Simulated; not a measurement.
```json
{"subject": "YTlBi2: relaxing a made-up structure", "lattice_ang": [[4.5941, 0.0, 0.0], [0.0, 4.5941, 0.0], [0.0, 0.0, 11.7137]], "atoms": [["Bi", 0.5, 0.5, 0.5], ["Bi", 0.0, 1.0, 0.5], ["Bi", 0.5, 1.0, 0.2312], ["Bi", 1.0, 0.5, 0.7688], ["Tl", 0.5, 0.5, 1.0], ["Tl", 1.0, 0.0, 0.0], ["Y", 0.5, 0.0, 0.7129], ["Y", 1.0, 0.5, 0.2871]], "method": "DFT, PBE, plane-wave PAW, files of the set soft_1, scalar-relativistic, no spin, cell and ions relaxed at zero pressure; PAW set soft_1 (and 1 further level or step)", "program": "unnamed code", "settings_of_one_run": "cutoff 420 eV, 6×6×3 k-mesh, Fermi-Dirac occupations, smearing width 0.05 eV, PAW set soft 1", "cost": "2 runs, 43 s in all on 4 threads of Intel Xeon Platinum 8375C at 2.90GHz (Ice Lake), shared host (the runs of this entry)", "notes": "Bands cross the Fermi level, so it is a metal or semimetal at this level. Spin-orbit coupling is left out, which can matter for elements this heavy.", "results": {"space_group_relaxed": "P4/nmm", "conventional_cell": "a = 4.594, b = 4.594, c = 11.714 Å; α = 90.0°, β = 90.0°, γ = 90.0°", "volume_per_atom": "30.90 Å³ (guess 30.73)"}}
```

[Logs are printed without paths, hosts, clocks, repeated set-up lines and the standing remarks that a program may print on its own settings, such as how far it seeks lower states.]

[Hosts, paths, dates, database ids (printed as entryN), source tags and the programs' standing remarks are cut or masked in the printed files.]
